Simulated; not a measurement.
# 1T-IrSe2 bilayer, AA: dipole of the cell against applied field, fitted and tested on a withheld row

System: 1T-IrSe2 bilayer, AA, 4 Se and 2 Ir in the cell. Cell as run: a = 3.667, b = 3.667, c = 25.606 Å, angles 90.0, 90.0, 120.0°, 6 atoms. From the study “1T-IrSe2 bilayer (AA) in a perpendicular field”.

Method: plane-wave DFT, PBE-D3(BJ), built-in PAW; response to a field along the normal, atoms held. The program's warnings: xc potential rough in thin density. There is no gap over 0.03 eV, with or without the field. The first relaxation ran with spin and lost its moment, and the later runs have none; other magnetic states were not tried. Spin-orbit coupling is left out, which matters for the bands of elements this heavy.

The table, with one value held back:

| applied field (V/Å) | dipole of the cell (e·Å) |
| --- | --- |
| -0.25 | -0.1605 |
| -0.03 | -0.0193 |
| 0 | 0.0000 |
| 0.03 | 0.0193 |
| 0.15 | ? |
| 0.25 | 0.1605 |

What dipole of the cell should the row at applied field = 0.15 V/Å hold? Fit a suitable law to the other rows.

**Law.** In a weak field the induced dipole is proportional to the field, so the points should lie on a straight line whose intercept is the permanent dipole. In symbols, p = c0 + c1 F, with dipole of the cell in e·Å.

**Fit.** Least squares on 5 rows: the means are 0 for F and 0 for the value; the sums about the means are Sxx = 0.1268 and Sxy = 0.081408. So c1 = Sxy/Sxx = 0.642019 and c0 = 0 − c1 × 0 = 0.

| applied field (V/Å) | computed | fit | computed − fit |
| --- | --- | --- | --- |
| -0.25 | -0.1605 | -0.16050 | 0.00000 |
| -0.03 | -0.0193 | -0.01926 | -0.00004 |
| 0 | 0.0000 | 0.00000 | 0.00000 |
| 0.03 | 0.0193 | 0.01926 | 0.00004 |
| 0.25 | 0.1605 | 0.16050 | 0.00000 |

The slope, 0.642 e Å²/V, is the response of the cell; times 14.40 eV Å it is a polarisability volume α of 9.24 Å³. Over the cell's area of 11.65 Å², 4πα/A = 9.97 Å, which in a slab model is d (1 − 1/ε).

**Prediction.** At applied field = 0.15 V/Å the law predicts 0.09630 e·Å. The computed value is 0.0963 e·Å, within one unit of its last digit of the prediction. The row lies between fitted rows, so this is an interpolation. The miss is of the size of the rounding of the printed values.

Measured cost of this study's runs, whether or not they are used above (PBE-D3(BJ), IrSe2, 6 atoms, k-mesh 18×18×1, cutoff 420 eV), all on 4 threads of Arm Neoverse V2, shared host:

| run | runs | wall time |
| --- | --- | --- |
| SCF, bands and DOS | 2 | 38 to 39 s each |
| SCF and bands | 4 | 27 to 28 s each |

[Hosts, paths, dates, database ids (printed as entryN), source tags and the programs' standing remarks are cut or masked in the printed files.]

[Maps of the electrostatic potential energy from the program leave out the sawtooth potential of an applied field or a dipole correction, so their vacuum need not be flat; planar profiles and work functions include it.]
